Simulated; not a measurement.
# MoSi2N4/MoSi2N4 (MoSi2N4 type bilayer): band gap by G0W0 on PBE

How far does one-shot GW move the PBE gap of MoSi2N4/MoSi2N4 (MoSi2N4 type bilayer)?

Calculated with an electronic-structure code; PBE, then G0W0 on it, plane waves, PAW.

## 1. The starting structure

The cell holds 14 atoms: 2 Mo, 8 N and 4 Si. Its edges and angles: a = 2.910 Å, b = 2.910 Å, c = 61.400 Å, α = 90.0°, β = 90.0°, γ = 120.0°. Regions: layer 1 (MoSi2N4), 7 atoms (1 Mo, 4 N and 2 Si); layer 2 (MoSi2N4), 7 atoms (1 Mo, 4 N and 2 Si). Vacuum lies along c.

Structure file:

```xyz
14
Lattice="2.9100 0.0000 0.0000 -1.4550 2.5201 0.0000 0.0000 0.0000 61.4000" Properties=species:S:1:pos:R:3
Mo    0.0000    0.0000   25.6500
N     0.0000    1.6801   26.9000
N     0.0000    1.6801   24.4000
Si    0.0000    1.6801   28.6500
Si    0.0000    1.6801   22.6500
N     1.4550    0.8400   29.1500
N     1.4550    0.8400   22.1500
Mo    0.0000    0.0000   35.7500
N     1.4550    0.8400   37.0000
N     1.4550    0.8400   34.5000
Si    1.4550    0.8400   38.7500
Si    1.4550    0.8400   32.7500
N     0.0000    1.6801   39.2500
N     0.0000    1.6801   32.2500
```

The start is a generated structure, not a measured one. At the settings of the band run the largest force is still 0.13 eV/Å. The Coulomb interaction is cut off across the vacuum.

## 2. Relaxation

Gaps follow bond lengths, so the structure is brought to rest first.

This step: DFT, PBE-D3(BJ), plane waves, PAW; PAW set soft_1.

Contents of input.yaml:

```yaml
crystal:
  lattice:
    - [2.91, 0.0, 0.0]
    - [-1.455, 2.520133925, 0.0]
    - [0.0, 0.0, 61.4]
  atoms:
    - { symbol: Mo, position: [0.0, 0.0, 0.417752443] }
    - { symbol: "N", position: [0.3333333333, 0.6666666667, 0.4381107492] }
    - { symbol: "N", position: [0.3333333333, 0.6666666667, 0.3973941368] }
    - { symbol: Si, position: [0.3333333333, 0.6666666667, 0.4666123779] }
    - { symbol: Si, position: [0.3333333333, 0.6666666667, 0.3688925081] }
    - { symbol: "N", position: [0.6666666667, 0.3333333333, 0.4747557003] }
    - { symbol: "N", position: [0.6666666667, 0.3333333333, 0.3607491857] }
    - { symbol: Mo, position: [0.0, 0.0, 0.582247557] }
    - { symbol: "N", position: [0.6666666667, 0.3333333333, 0.6026058632] }
    - { symbol: "N", position: [0.6666666667, 0.3333333333, 0.5618892508] }
    - { symbol: Si, position: [0.6666666667, 0.3333333333, 0.6311074919] }
    - { symbol: Si, position: [0.6666666667, 0.3333333333, 0.5333876221] }
    - { symbol: "N", position: [0.3333333333, 0.6666666667, 0.6392508143] }
    - { symbol: "N", position: [0.3333333333, 0.6666666667, 0.5252442997] }
  periodic: [true, true, false]
kpoints:
  mp_grid: { grid: [9, 9, 1] }
hamiltonian:
  xc: pbe
  dispersion: d3bj
  pseudopotentials: { kind: paw, paw: { folder: soft_1 } }
scf:
  occupations: { method: fermi_dirac, width: 0.02 }
relax:
  f_tol: 0.01
  max_steps: 100
  cell: {}
```

Started as:

```console
$ dft run input.yaml --threads 8 --pin off --max-ram 17510MiB --backend cpu --events-out ev --progress --plain --runs-dir out
```

Numbers of over 12 decimals in the logs are rounded to 6 here.

The program printed:

```text
Engine: dft, aarch64-unknown-linux-gnu
Pseudopotentials: kind: paw
Pseudopotential: Mo, paw, valence charge 14, recommended cutoff 420 eV (normal), soft_1/Mo.paw
Pseudopotential: N, paw, valence charge 5, recommended cutoff 420 eV (normal), soft_1/N.paw
Pseudopotential: Si, paw, valence charge 4, recommended cutoff 420 eV (normal), soft_1/Si.paw
Functional definition: PBE
  parameter kappa = 0.804
  parameter beta = 0.066725
  exchange = pbe_x(kappa = kappa, mu = beta*pi^2/3)
  correlation = pbe_c(beta = beta)
Crystal: 14 atoms, lattice volume = 450.282 Å³
Basis set: ecut = 420 eV, 8761 PW (Γ), exchange–correlation on 40×40×864 points (8 copies of the dense FFT grid, shifted against one another)
Bands: 56, of which v1, the nominal top of the filled ones, is band 42 counted from 1 (41 counted from 0)
Symmetry: 12 space group operations
Space group: P-3m1 (ITA 164), of the structure as read, at distance tolerance 7.7e-5 Å
k-points: 12 of 81
Non-local potential: Mo, projectors of the file, l = 0: 3, l = 1: 2, l = 2: 2, l = 3: 1
Non-local potential: N, projectors of the file, l = 0: 2, l = 1: 2, l = 2: 1
Non-local potential: Si, projectors of the file, l = 0: 2, l = 1: 2, l = 2: 1
PAW form: soft (Blöchl's): semilocal exchange-correlation on the pseudo side does not see the compensation charge
PAW one-centre angular grid: Mo, 590 points (default); XC on 64 Gauss nodes
PAW one-centre angular grid: N, 110 points (default); XC on 64 Gauss nodes
PAW one-centre angular grid: Si, 110 points (default); XC on 64 Gauss nodes
Initial density: superposition of atomic densities (neutral atoms: chi_scale 0, normalization atom)
Initial wavefunctions: pseudopotential atomic-orbital guess
Functional: x = pbe(κ = 0.804, μ = 0.219515), c = pbe(β = 0.066725)
SCF iter   1: F=—  HF=-15563.551704 eV  |F-HF|=—  |Δ(HF+E_count)|=         —  Δρ=1.17e-1  dr2=7.34e1  ethr=3.10e-3  ⟨swp⟩=13.4  Hψ=5167  notcnv=0  defer=19
preconditioner: auto → Resta (q_TF=auto, 2.062 Å⁻¹)  ε∞=2.1  [insulator: Δε(μ)=1.909 eV  Ē_g=13.588 eV  σ=0.020 eV  W_gap=1.00  n_scr=40 (ndim 8)  ℏωp=14.4 eV  f_vac=0.661  D(μ)=0.00/eV (n_scr^D=0)  ε∞_Penn≈2.1  vacuum switching on, ρ_ref=1.3e-2 e/Å³]
SCF iter   2: F=—  HF=-15549.177635 eV  |F-HF|=—  |Δ(HF+E_count)|=    1.44e1  Δρ=7.21e-2  dr2=3.61e1  ethr=3.10e-3  ⟨swp⟩=6.6  Hψ=2641  notcnv=0  defer=80
SCF iter   3: F=—  HF=-15544.706095 eV  |F-HF|=—  |Δ(HF+E_count)|=    4.47e0  Δρ=2.58e-2  dr2=3.48e0  ethr=3.10e-3  ⟨swp⟩=5.1  Hψ=1878  notcnv=0  defer=83
SCF iter   4: F=—  HF=-15544.119316 eV  |F-HF|=—  |Δ(HF+E_count)|=   5.87e-1  Δρ=1.15e-2  dr2=3.51e-1  ethr=3.10e-3  ⟨swp⟩=3.0  Hψ=1105  notcnv=0  defer=88
SCF iter   5: F=—  HF=-15544.155257 eV  |F-HF|=—  |Δ(HF+E_count)|=   3.59e-2  Δρ=4.79e-3  dr2=1.46e-1  ethr=4.18e-4  ⟨swp⟩=3.3  Hψ=1431  notcnv=0  defer=88
SCF iter   6: F=—  HF=-15544.133011 eV  |F-HF|=—  |Δ(HF+E_count)|=   2.22e-2  Δρ=1.98e-3  dr2=2.94e-2  ethr=1.74e-4  ⟨swp⟩=3.0  Hψ=1193  notcnv=0  defer=88
SCF iter   7: F=—  HF=-15544.133908 eV  |F-HF|=—  |Δ(HF+E_count)|=   8.97e-4  Δρ=1.03e-3  dr2=2.52e-2  ethr=3.50e-5  ⟨swp⟩=4.5  Hψ=1567  notcnv=0  defer=88
SCF iter   8: F=—  HF=-15544.131182 eV  |F-HF|=—  |Δ(HF+E_count)|=   2.73e-3  Δρ=2.91e-4  dr2=1.13e-3  ethr=3.01e-5  ⟨swp⟩=3.3  Hψ=1013  notcnv=0  defer=88
SCF iter   9: F=—  HF=-15544.131262 eV  |F-HF|=—  |Δ(HF+E_count)|=   7.98e-5  Δρ=1.01e-4  dr2=1.13e-4  ethr=1.35e-6  ⟨swp⟩=3.1  Hψ=1317  notcnv=0  defer=88
SCF iter  10: F=—  HF=-15544.131250 eV  |F-HF|=—  |Δ(HF+E_count)|=   1.16e-5  Δρ=5.09e-5  dr2=1.55e-5  ethr=1.35e-7  ⟨swp⟩=3.3  Hψ=1284  notcnv=0  defer=88
SCF iter  11: F=—  HF=-15544.131334 eV  |F-HF|=—  |Δ(HF+E_count)|=   8.36e-5  Δρ=2.20e-5  dr2=2.65e-6  ethr=1.85e-8  ⟨swp⟩=3.5  Hψ=1427  notcnv=0  defer=88
SCF iter  12: F=—  HF=-15544.131333 eV  |F-HF|=—  |Δ(HF+E_count)|=   3.42e-7  Δρ=6.55e-6  dr2=2.02e-7  ethr=3.16e-9  ⟨swp⟩=3.4  Hψ=1326  notcnv=0  defer=88
SCF iter  13: F=-15544.131333 eV  HF=-15544.131333 eV  |F-HF|=1.43e-8  |Δ(HF+E_count)|=   2.30e-9  Δρ=2.15e-6  dr2=1.99e-8  ethr=1.19e-10  ⟨swp⟩=7.2  Hψ=3222  notcnv=0
SCF 1 converged in 13 iterations: F = -15544.131333 eV  dr2 = 1.99e-8
  greatest PAW one-centre occupation: 0.999 electrons in one spin orbital (limit 2), on the Mo atom at site 7 (counted from 0), in its partial waves of l = 0
relax step   1: F+E_penalty+E_count = -15544.13133336 eV  Δ(F+E_penalty+E_count) = +0.000e0 eV  max|allowed force component| = 3.072e-1 eV/Å  Δτ_max = 0.0000 Å  P = -8.436 N/m  Ω = 450.282 Å³  fix = [c, alpha, beta]  reactions: c +0.000 N/m  (13 SCF iters, dr2 threshold 1.00e-7 eV, accepted)
[... from here on, the SCF cycles and remarks between the steps are left out ...]
relax step   2: F+E_penalty+E_count = -15544.17805956 eV  Δ(F+E_penalty+E_count) = -4.673e-2 eV  max|allowed force component| = 1.501e-1 eV/Å  Δτ_max = 0.1520 Å  P = -1.769 N/m  Ω = 446.355 Å³  energy of the carried Pulay correction = +2.076e-3 eV  fix = [c, alpha, beta]  reactions: c -0.000 N/m  (9 SCF iters, dr2 threshold 1.40e-6 eV, accepted)
relax step   3: F+E_penalty+E_count = -15544.18230598 eV  Δ(F+E_penalty+E_count) = -4.246e-3 eV  max|allowed force component| = 5.099e-2 eV/Å  Δτ_max = 0.0235 Å  P = -0.090 N/m  Ω = 445.515 Å³  energy of the carried Pulay correction = +2.523e-3 eV  fix = [c, alpha, beta]  reactions: c -0.000 N/m  (7 SCF iters, dr2 threshold 1.40e-6 eV, accepted)
relax step   4: F+E_penalty+E_count = -15544.18255128 eV  Δ(F+E_penalty+E_count) = -2.453e-4 eV  max|allowed force component| = 1.167e-2 eV/Å  Δτ_max = 0.0019 Å  P = +0.057 N/m  Ω = 445.472 Å³  energy of the carried Pulay correction = +2.545e-3 eV  fix = [c, alpha, beta]  reactions: c +0.000 N/m  (6 SCF iters, dr2 threshold 1.62e-7 eV, accepted)
relax step   5: F+E_penalty+E_count = -15544.18253080 eV  Δ(F+E_penalty+E_count) = +2.048e-5 eV  max|allowed force component| = 3.049e-3 eV/Å  Δτ_max = 0.0040 Å  P = +0.006 N/m  Ω = 445.540 Å³  energy of the carried Pulay correction = +2.509e-3 eV  fix = [c, alpha, beta]  reactions: c +0.000 N/m  (8 SCF iters, dr2 threshold 8.51e-9 eV, accepted)
relax step   6: F+E_penalty+E_count = -15544.18027313 eV  Δ(F+E_penalty+E_count) = +2.258e-3 eV  max|allowed force component| = 3.025e-3 eV/Å  Δτ_max = 0.0000 Å  P = -0.066 N/m  Ω = 445.540 Å³  fix = [c, alpha, beta]  reactions: c -0.000 N/m  stress off target by 6.58e-2 N/m on what of the cell is left free  SCF on the basis re-selected at this cell (its energy is not comparable with the rows above)  (8 SCF iters)
relax step   7: F+E_penalty+E_count = -15544.18029941 eV  Δ(F+E_penalty+E_count) = -2.628e-5 eV  max|allowed force component| = 4.929e-4 eV/Å  Δτ_max = 0.0011 Å  P = +0.003 N/m  Ω = 445.495 Å³  energy of the carried Pulay correction = +2.385e-5 eV  fix = [c, alpha, beta]  reactions: c +0.000 N/m  (7 SCF iters, dr2 threshold 1.47e-9 eV, accepted)
relax step   8: F+E_penalty+E_count = -15544.18029179 eV  Δ(F+E_penalty+E_count) = +7.621e-6 eV  max|allowed force component| = 4.985e-4 eV/Å  Δτ_max = 0.0000 Å  P = +0.002 N/m  Ω = 445.495 Å³  fix = [c, alpha, beta]  reactions: c +0.000 N/m  stress off target by 2.38e-3 N/m on what of the cell is left free  SCF on the basis re-selected at this cell (its energy is not comparable with the rows above)  (7 SCF iters)
basis re-selected at this cell: Δ(F+E_penalty+E_count) = +7.621e-6 eV, ΔP = -0.000 N/m vs the last step (what re-selecting the basis moved, of the pressure what is left beyond the Pulay correction that the steps carried, after the strain that the cell walked since its last selection, with what the two solves' SCF thresholds leave and, on support functions, any second-order correction that the steps lacked; it is no m [...]
SCF converged after 7 iterations
Free energy (F): -15544.180292 eV
Harris-Foulkes:  -15544.180292 eV  (|F-HF|=4.62e-10)
Internal energy: -15544.180292 eV  (E = F + TS)
E sigma→0 (E₀):  -15544.180292 eV
Fermi energy:    -4.466704 eV
--- Per-component energies (eV) ---
  E_band       = -1630.052234
  E_kinetic    = 2075.581238
  E_local      = -809201.607765  (includes V_loc(G=0)·N_el)
  E_nonlocal   = 656.466840
  E_hartree    = 403287.117619
  E_xc         = -1064.208503
  E_vxc        = -1247.228016  (∫ρ·V_xc dr)
  E_paw        = -9494.537583  (= ΣΔE_a)
  E_vpaw       = -487.508136  (= ΣTr[D̂ρ^β])
  E_aug_tail   = 0.007249  (compensation charges beyond the density's cutoff)
  E_ewald      = 398201.004711
  E_disp       = -4.004096  (pairwise vdW)
  E_smearing   = -0.000000  (= −TS)
  E_closure    = 0.000000  (closes the sum)
  Σ components = -15544.180292   (vs F -15544.180292, Δ=0.00e0)
--- Forces (eV/Å), atoms counted from 1 ---
  atom   1  Mo     0.00000000    -0.00000000    -0.00049852
  atom   2  N     -0.00000000    -0.00000000    -0.00021416
  atom   3  N      0.00000000    -0.00000000     0.00032915
  atom   4  Si     0.00000000    -0.00000000     0.00002900
  atom   5  Si     0.00000000    -0.00000000     0.00037288
  atom   6  N     -0.00000000     0.00000000    -0.00010509
  atom   7  N      0.00000000     0.00000000     0.00000283
  atom   8  Mo     0.00000000     0.00000000     0.00049852
  atom   9  N     -0.00000000     0.00000000    -0.00032915
  atom  10  N      0.00000000     0.00000000     0.00021416
  atom  11  Si     0.00000000     0.00000000    -0.00037288
  atom  12  Si    -0.00000000     0.00000000    -0.00002900
  atom  13  N      0.00000000    -0.00000000    -0.00000283
  atom  14  N     -0.00000000    -0.00000000     0.00010509
  max |Σ_I F_I| component: 5.55e-17 eV/Å
--- 2D stress c σ (N/m, compression-positive) ---
        0.002381       0.000000      -0.000000
        0.000000       0.002381      -0.000000
       -0.000000      -0.000000       0.000000
  P = ½ c Tr σ = 0.0024 N/m
--- Relaxed structure (6 steps of the walk, 6 accepted, 2 SCFs on fresh bases) ---
  F+E_penalty+E_count = -15544.18029179 eV   max|allowed force component| = 4.985e-4 eV/Å   (the final SCF, on the basis selected at the relaxed cell)
  cell:  # Å, volume = 445.4953 Å³
    - [2.894490, 0.0, 0]
    - [-1.447245, 2.506702, 0]
    - [0, 0, 61.4]
  atoms:
    - { symbol: Mo, position: [0, 0, 0.420392] }
    - { symbol: N, position: [0.333333, 0.666667, 0.440626] }
    - { symbol: N, position: [0.333333, 0.666667, 0.400149] }
    - { symbol: Si, position: [0.333333, 0.666667, 0.468947] }
    - { symbol: Si, position: [0.333333, 0.666667, 0.371810] }
    - { symbol: N, position: [0.666667, 0.333333, 0.477134] }
    - { symbol: N, position: [0.666667, 0.333333, 0.363497] }
    - { symbol: Mo, position: [0, 0, 0.579608] }
    - { symbol: N, position: [0.666667, 0.333333, 0.599851] }
    - { symbol: N, position: [0.666667, 0.333333, 0.559374] }
    - { symbol: Si, position: [0.666667, 0.333333, 0.628190] }
    - { symbol: Si, position: [0.666667, 0.333333, 0.531053] }
    - { symbol: N, position: [0.333333, 0.666667, 0.636503] }
    - { symbol: N, position: [0.333333, 0.666667, 0.522866] }
```

It took 20 s on 8 threads of Arm Neoverse V2, shared host; peak memory 1.5 GiB.

Step by step:

| step | energy less that of the first step (eV) | largest force component (eV/Å) | volume (Å³) |
| --- | --- | --- | --- |
| 1 | 0.0000 | 0.3072 | 450.28 |
| 2 | -0.0467 | 0.1501 | 446.35 |
| 3 | -0.0510 | 0.0510 | 445.52 |
| 4 | -0.0512 | 0.0117 | 445.47 |
| 5 | -0.0512 | 0.0030 | 445.54 |
| 6* | -0.0489 | 0.0030 | 445.54 |
| 7 | -0.0490 | 0.0005 | 445.50 |
| 8* | -0.0490 | 0.0005 | 445.50 |

Relaxation steps marked * repeat the geometry before them on a plane-wave basis chosen anew for their cell, so energy and pressure can jump there.

The run keeps the 12 symmetry operations that it works with, so distortions that break them were not tested.

| cell as run | before | after | change |
| --- | --- | --- | --- |
| a (Å) | 2.910 | 2.894 | -0.5 % |
| b (Å) | 2.910 | 2.894 | -0.5 % |

The atoms that moved most (Å, along periodic axes as changes of fractional coordinates times the final cell, across vacuum about the mean position):

| atom | dx | dy | dz | length |
| --- | --- | --- | --- | --- |
| Si11 | 0.000 | 0.000 | -0.179 | 0.179 |
| Si5 | 0.000 | 0.000 | 0.179 | 0.179 |
| N9 | 0.000 | 0.000 | -0.169 | 0.169 |
| N3 | 0.000 | 0.000 | 0.169 | 0.169 |
| N13 | 0.000 | 0.000 | -0.169 | 0.169 |
| N7 | 0.000 | 0.000 | 0.169 | 0.169 |
| Mo8 | 0.000 | 0.000 | -0.162 | 0.162 |
| Mo1 | 0.000 | 0.000 | 0.162 | 0.162 |

The relaxed structure:

```cif
data_structure
_symmetry_space_group_name_H-M 'P 1'
_symmetry_Int_Tables_number 1
_cell_length_a 2.8945
_cell_length_b 2.8945
_cell_length_c 61.4000
_cell_angle_alpha 90.000
_cell_angle_beta 90.000
_cell_angle_gamma 120.000
_cell_volume 445.50
loop_
_atom_site_label
_atom_site_type_symbol
_atom_site_fract_x
_atom_site_fract_y
_atom_site_fract_z
_atom_site_occupancy
Mo1 Mo 0.00000 0.00000 0.42039 1
N2 N 0.33333 0.66667 0.44063 1
N3 N 0.33333 0.66667 0.40015 1
Si4 Si 0.33333 0.66667 0.46895 1
Si5 Si 0.33333 0.66667 0.37181 1
N6 N 0.66667 0.33333 0.47713 1
N7 N 0.66667 0.33333 0.36350 1
Mo8 Mo 0.00000 0.00000 0.57961 1
N9 N 0.66667 0.33333 0.59985 1
N10 N 0.66667 0.33333 0.55937 1
Si11 Si 0.66667 0.33333 0.62819 1
Si12 Si 0.66667 0.33333 0.53105 1
N13 N 0.33333 0.66667 0.63650 1
N14 N 0.33333 0.66667 0.52287 1
```

(Continued in part 2 of 3.)

[Paths, hosts, dates, memory and timing lines, banners, echoed tables and standing remarks are left out of the program output.]

[Logs are printed without paths, hosts, clocks, repeated set-up lines and the standing remarks that a program may print on its own settings, such as how far it seeks lower states.]

[Runs of the session that timed out or met a known fault of the program may be left out.]

[Cells called generated may have been cut or substituted from an entry of the Crystallography Open Database or the Materials Project.]

[Hosts, paths, dates, database ids (printed as entryN), source tags and the programs' standing remarks are cut or masked in the printed files.]
